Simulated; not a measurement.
# TaTi3S8 (Ta on 25 % of the Ti sites, one arrangement): which shell does photoemission see at 21.2 and 60 eV? (PBE)

The valence band of TaTi3S8 (Ta on 25 % of the Ti sites, one arrangement) mixes several shells. Work out by hand which one leads the spectrum's area at each photon energy.

Filled states come from the projected DOS of the program (PBE, plane waves); cross sections σ and asymmetry parameters β are those of free atoms in a Dirac–Hartree–Slater calculation. A shell's area is states × σ × angular factor, which is 1 − β·P₂(cos θ)/2 for unpolarised light, with θ = 60° from the beam and P₂ = -0.125.

**At 21.2 eV** (states counted from 11.2 eV below the zero; other shells add 0.16 to the products' sum of 78.7):

| shell | filled states a cell | cross section (Mb an electron) | β | angular factor | product | share by hand (%) | share in the simulated spectrum (%) |
| --- | --- | --- | --- | --- | --- | --- | --- |
| Ti 3d | 7.51 | 2.54 | 0.16 | 1.01 | 19.3 | 25 | 25 |
| Ta 5d | 3.17 | 5.18 | 0.40 | 1.03 | 16.8 | 21 | 21 |
| S 3s | 1.13 | 0 | 0.00 | 1.00 | 0 | 0 | 0 |
| S 3p | 35.21 | 1.08 | 1.85 | 1.12 | 42.4 | 54 | 54 |

**At 60 eV** (states counted from 15.9 eV below the zero; other shells add 0.11 to the products' sum of 22):

| shell | filled states a cell | cross section (Mb an electron) | β | angular factor | product | share by hand (%) | share in the simulated spectrum (%) |
| --- | --- | --- | --- | --- | --- | --- | --- |
| Ti 3d | 8.18 | 1.19 | 0.79 | 1.05 | 10.2 | 46 | 47 |
| Ta 5d | 3.64 | 0.435 | 1.27 | 1.08 | 1.71 | 8 | 8 |
| S 3s | 14.25 | 0.194 | 2.00 | 1.12 | 3.12 | 14 | 14 |
| S 3p | 35.51 | 0.182 | 1.01 | 1.06 | 6.89 | 31 | 31 |

S 3p leads at 21.2 eV and Ti 3d at 60 eV. Between the two energies σ of S 3p changes by a factor 0.17 and that of Ti 3d by 0.47, so their ratio moves 2.8-fold in favour of the second. The simulated spectrum uses the same rule on the energy-resolved DOS, so the two share columns agree within a few points.

The potential files freeze Ta 4f, so these lines are missing from the sums. Only crystals where the two columns agree within 4 points and the lead is clear are worked in this form. Free-atom cross sections ignore the solid's final states, no escape depth or background enters, and the count of states a shell hangs on the projection.

Measured cost of the runs behind these results (PBE, spin-polarised, TaTi3S8, 12 atoms, k-mesh 4×4×4, cutoff 420 eV), all on 8 threads of AMD EPYC 9B45 (Zen 5), shared host:

| run | wall time |
| --- | --- |
| relaxation of atoms | 7.5 s |
| SCF, states at listed k-points, fields at the nuclei and DOS | 11 s |
